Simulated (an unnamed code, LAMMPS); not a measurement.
# Glassy 69SiO2-19Al2O3-6SrO-6Li2O (mol %) (106 atoms): cost and accuracy of settings, part 2 of 2

Aim: see how far forces, energy, pressure and gap of glassy 69SiO2-19Al2O3-6SrO-6Li2O (mol %) (106 atoms) move when the settings change, and what each change costs. A setting counts as converged where the r.m.s. difference of forces stays under 1 % of the r.m.s. force.

unnamed code; Kohn-Sham DFT, PBE, PAW (set soft_2), plane waves.

The cell: 22 Si, 12 Al, 2 Sr, 4 Li and 66 O. The quench rate of 50 K/ps is many orders above laboratory rates. The starting topology of bonds comes from the classical model. Sampling is at Γ alone, for a cell whose shortest periodic width is 12 Å.

So far. Step 7 (Accuracy high): Forces differ from the reference by 0.014 meV/Å r.m.s., 0.0011 % of their size, well within a tolerance of 1 %. Step 8 (A changed input): The fault in the input: a moment without spin polarisation (crystal.atoms[0].spin = 2.0). The fix is to switch spin polarisation on, or take the moment out.

## (10) The reference in detail

With the settings judged, the reference run is read for its physics.

Length of the force by element:

| element | coordination | atoms | mean length of the force (eV/Å) | spread | least | most |
| --- | --- | --- | --- | --- | --- | --- |
| Al | all | 12 | 1.68 | 0.746 | 0.667 | 3.02 |
| Li | all | 4 | 0.532 | 0.0574 | 0.464 | 0.609 |
| O | all | 66 | 1.84 | 0.926 | 0.594 | 4.53 |
| Si | all | 22 | 2.92 | 0.877 | 1.18 | 4.34 |
| Sr | all | 2 | 0.404 | 0.0278 | 0.377 | 0.432 |

Löwdin charges by element (they lack the spilled electrons, 0.062 e an atom on average):

| element | coordination | atoms | mean charge (e) | spread | least | most |
| --- | --- | --- | --- | --- | --- | --- |
| Al | all | 12 | 1.36 | 0.0344 | 1.32 | 1.43 |
| Li | all | 4 | 0.848 | 0.0195 | 0.814 | 0.862 |
| O | all | 66 | -0.844 | 0.0568 | -1.04 | -0.770 |
| Si | all | 22 | 1.77 | 0.0313 | 1.71 | 1.82 |
| Sr | all | 2 | 1.84 | 0.006 | 1.83 | 1.85 |

States in the cell by windows of 1 eV, zero at the Fermi level; the larger projections on atomic orbitals stand beside the total:

| from (eV) | to (eV) | total | O p | Si p |
| --- | --- | --- | --- | --- |
| -10 | -9 | 8.2 | 5.6 | 0.4 |
| -9 | -8 | 13.0 | 9.1 | 1.0 |
| -8 | -7 | 18.8 | 13.8 | 2.1 |
| -7 | -6 | 33.4 | 25.7 | 4.6 |
| -6 | -5 | 36.4 | 28.6 | 4.0 |
| -5 | -4 | 45.3 | 37.9 | 2.9 |
| -4 | -3 | 67.7 | 60.7 | 2.3 |
| -3 | -2 | 74.2 | 68.9 | 1.6 |
| -2 | -1 | 70.7 | 67.4 | 0.8 |
| -1 | 0 | 22.3 | 21.4 | 0.1 |
| 0 | 1 | 1.2 | 1.2 | 0.0 |
| 1 | 3 | 0.0 | 0.0 | 0.0 |
| 3 | 4 | 2.0 | 0.1 | 0.0 |
| 4 | 5 | 11.9 | 0.7 | 0.7 |

With fixed occupations the program's Fermi level is the highest filled level; weight inside the gap is the broadening of levels at its edges.

Between -26 and -10 eV lie 149 more states.

The levels nearest the highest filled one (over half full), pooled over k-points and spins:

| level less the highest filled one (eV) | occupation |
| --- | --- |
| -0.712 | 2 |
| -0.670 | 2 |
| -0.581 | 2 |
| -0.346 | 2 |
| -0.0517 | 2 |
| 0 | 2 |
| 3.28 | 0 |
| 4.17 | 0 |
| 4.43 | 0 |
| 4.56 | 0 |
| 4.65 | 0 |
| 4.89 | 0 |

ELF in the bc plane at fractional x = 0.384, with atoms of Si and Al and Li and O within 0.2 Å of it. It is the smooth field of the valence electrons, not physical close to the nuclei.

Ten even steps from '0' (0.01 × 1e-1) to '9' (9.58 × 1e-1), each cell a mean:
```
630488568624777752000256763026887
720058887326866873000001100047888
300003543126866862012102872036765
000000000014788742467622994002221
011110000001233114788871120000000
001100000002344214887874000000000
000000000136788733678752000000000
000000000147878741244311121000000
000000000136888630000025776520000
000000011112354200000268778741000
000000123311214543100268658730000
100000234431168887510025777411222
200000123321377468720011232235775
301221001100368788511466652378887
214675300000146763003787884278887
137888620000001111002787873146775
126888630000000145521478862012321
113566410000000357741024420001221
211122100000000245531000000013443
310000000013320012210000100024555
210000000025663000000135542013554
000013431024664100000378876301221
000157876312321000002587578510110
210378778621222110001578787313554
```
Columns run along b (11.7 Å), rows up along c (11.7 Å). Atoms in or near the plane, at fractional coordinates: Si at (0.00, 0.29), Si at (0.36, 0.55), Al at (0.08, 0.89), Li at (0.75, 0.86), O at (0.41, 0.91), O at (0.20, 0.99), O at (0.75, 0.57), O at (0.47, 0.47), O at (0.73, 0.05).

Electrostatic potential energy in the bc plane at fractional x = 0.384, with atoms of Si and Al and Li and O within 0.2 Å of it. With pseudopotentials it is smooth inside the atoms' cores, unlike the true potential.

Ten even steps from '0' (-40 eV) to '9' (9 eV), each cell a mean:
```
876672004644667999999999899999878
756656568877300599999998888999768
667756899998400488999986336899998
766657999999864335889985225899999
988789999999872001543688668999999
999999999999872001521489889999999
999999999999855446876899999999999
999999999998523789999998999999999
999999999887546899999998889999999
999999999741026899999996114999999
999999998710005899999995003899999
999999999741024358999998657899999
999999999987672005999998754689999
999999999999995225667887643575469
889999999999999875656752356784358
357668999999999875665752378998764
005668999999999986667898899999730
005899999999999998889999999999730
457999999999999999999999999999875
889999999999999999999999999999998
999999999999999999999999999999999
999999999999999999999986468888999
999999888877899999999961017888999
999994115645789999999983248889999
```
Columns run along b (11.7 Å; values clipped at the 3rd and 97th percentile), rows up along c (11.7 Å). Atoms in or near the plane, at fractional coordinates: Si at (0.00, 0.29), Si at (0.36, 0.55), Al at (0.08, 0.89), Li at (0.75, 0.86), O at (0.41, 0.91), O at (0.20, 0.99), O at (0.75, 0.57), O at (0.47, 0.47), O at (0.73, 0.05).

Mean Löwdin charges: Al +1.36, Li +0.85, O -0.84, Si +1.77, Sr +1.84 e (they miss 1.2 % of the electrons, so they add up to more than the cell's charge).

## (11) Structure statistics

Bonds and neighbours are counted at the geometry of the runs.

Density 2.31 g/cm³, 14.95 Å³ an atom.

g(r), total and by pair (bins of 0.2 Å):

| r (Å) | total | O-O | O-Si | O-Al | O-Li | O-Sr | Si-Si |
| --- | --- | --- | --- | --- | --- | --- | --- |
| 1.50 | 1.51 | 0.00 | 5.85 | 0.00 | 0.00 | 0.00 | 0.00 |
| 1.70 | 3.63 | 0.00 | 8.79 | 9.62 | 0.00 | 0.00 | 0.00 |
| 1.90 | 0.45 | 0.00 | 0.00 | 2.33 | 2.65 | 0.00 | 0.00 |
| 2.10 | 0.10 | 0.00 | 0.00 | 0.18 | 1.64 | 0.00 | 0.00 |
| 2.30 | 0.11 | 0.00 | 0.00 | 0.00 | 2.33 | 0.00 | 0.00 |
| 2.50 | 0.84 | 1.93 | 0.00 | 0.14 | 0.37 | 1.50 | 0.00 |
| 2.70 | 1.81 | 4.15 | 0.00 | 0.11 | 0.98 | 2.58 | 0.00 |
| 2.90 | 0.80 | 1.67 | 0.00 | 0.10 | 1.13 | 0.60 | 0.00 |
| 3.10 | 0.95 | 0.70 | 0.09 | 0.17 | 0.00 | 0.96 | 5.74 |
| 3.30 | 0.75 | 0.45 | 0.40 | 0.88 | 1.32 | 0.00 | 1.98 |
| 3.50 | 0.77 | 0.54 | 1.02 | 1.10 | 1.14 | 0.38 | 0.00 |
| 3.70 | 0.84 | 0.51 | 1.27 | 1.56 | 0.71 | 0.70 | 0.00 |
| 3.90 | 1.10 | 0.44 | 1.96 | 1.47 | 1.73 | 0.94 | 0.33 |
| 4.10 | 1.30 | 0.86 | 2.11 | 1.69 | 1.41 | 0.86 | 0.46 |
| 4.30 | 1.23 | 0.88 | 1.67 | 1.69 | 1.54 | 1.54 | 0.55 |
| 4.50 | 0.93 | 0.96 | 0.58 | 1.37 | 1.17 | 1.43 | 1.16 |
| 4.70 | 0.92 | 1.14 | 0.61 | 0.65 | 1.18 | 1.07 | 1.18 |
| 4.90 | 0.98 | 1.44 | 0.61 | 0.36 | 0.59 | 1.19 | 0.98 |
| 5.10 | 1.11 | 1.52 | 0.70 | 0.73 | 0.46 | 1.48 | 1.51 |
| 5.30 | 1.06 | 1.29 | 0.85 | 0.79 | 0.76 | 0.52 | 1.29 |
| 5.50 | 0.99 | 1.15 | 0.86 | 0.79 | 0.94 | 0.81 | 1.27 |
| 5.70 | 0.92 | 0.74 | 1.02 | 1.06 | 0.81 | 1.16 | 0.80 |

Local excerpt of 9 atoms (numbers count through the whole input) about O74, which bears the longest force; x, y, z are measured from there.

| atom | x | y | z | distance (Å) | Löwdin charge (e) | Fx | Fy | Fz (eV/Å) |
| --- | --- | --- | --- | --- | --- | --- | --- | --- |
| O74 | 0.00 | 0.00 | 0.00 | 0.00 | -0.80 | -0.92 | 4.28 | -1.18 |
| Si4 | 0.22 | -1.46 | 0.41 | 1.53 | 1.75 | -1.86 | -2.49 | 0.13 |
| Si1 | -0.30 | 1.00 | -1.34 | 1.70 | 1.81 | -0.84 | -3.99 | 0.47 |
| O77 | 0.16 | 2.40 | -0.86 | 2.56 | -0.78 | -0.04 | 2.28 | 0.07 |
| O53 | -0.85 | -2.38 | -0.43 | 2.56 | -0.89 | -0.32 | 0.99 | -0.90 |
| O79 | 1.67 | -1.94 | 0.19 | 2.56 | -0.83 | 2.37 | -0.59 | 0.23 |
| O94 | 0.46 | 0.33 | -2.56 | 2.62 | -0.85 | 0.49 | 0.63 | 0.52 |
| O64 | -1.88 | 0.92 | -1.75 | 2.73 | -0.79 | -0.36 | 0.57 | 1.00 |
| O59 | -0.34 | -1.87 | 1.96 | 2.73 | -0.81 | 0.92 | 0.33 | 0.67 |

## (12) Summary of results

- free energy per atom: -621.8565 eV/atom
- pressure: 3.36 GPa
- r.m.s. force component: 1.287 eV/Å
- gap (highest filled to lowest empty level): 3.283 eV
- wall time of the 5 DFT runs: 3 min

Tightening the reference moves its forces by 0.0011 % with the preset high at the same cutoff, within the tolerance. No finished run tests a higher cutoff or a denser k-mesh on its own, so convergence there is open. Among the changes of functional, dispersion, potentials or spin set against this reference, JTH PAW set (1380 eV) moves the forces most, by 96 meV/Å r.m.s. (7.4 %).

Between filled and empty levels lie 3.28 eV (at Γ alone); a semilocal functional tends to put such gaps too low. In a disordered cell it changes from sample to sample, and tail or defect levels can set it.

Caveats: The force components of 1.3 eV/Å r.m.s. hold both thermal displacement and the mismatch between the potential that made the cell and DFT. The pressure of 3.4 GPa is that of one thermal frame, in which the classical model's bond lengths enter as well as the volume, without the kinetic term.

Measured cost of this study's runs, whether or not they are used above (unnamed code, SCF and DOS, SrLi2Al6Si11O33, 106 atoms, k-mesh 1×1×1), all on 8 threads of Arm Neoverse V1, shared host:

| level | cutoff | runs | wall time |
| --- | --- | --- | --- |
| PBE | 420 eV | 2 | 15 to 17 s each |
| BLYP | 420 eV | 1 | 15 s |
| PBE | 1380 eV | 1 | 1.9 min |
| PBE+D3(BJ) | 420 eV | 1 | 15 s |

[Logs are printed without paths, hosts, clocks, repeated set-up lines and the standing remarks that a program may print on its own settings, such as how far it seeks lower states.]

[Hosts, paths, dates, database ids (printed as entryN), source tags and the programs' standing remarks are cut or masked in the printed files.]
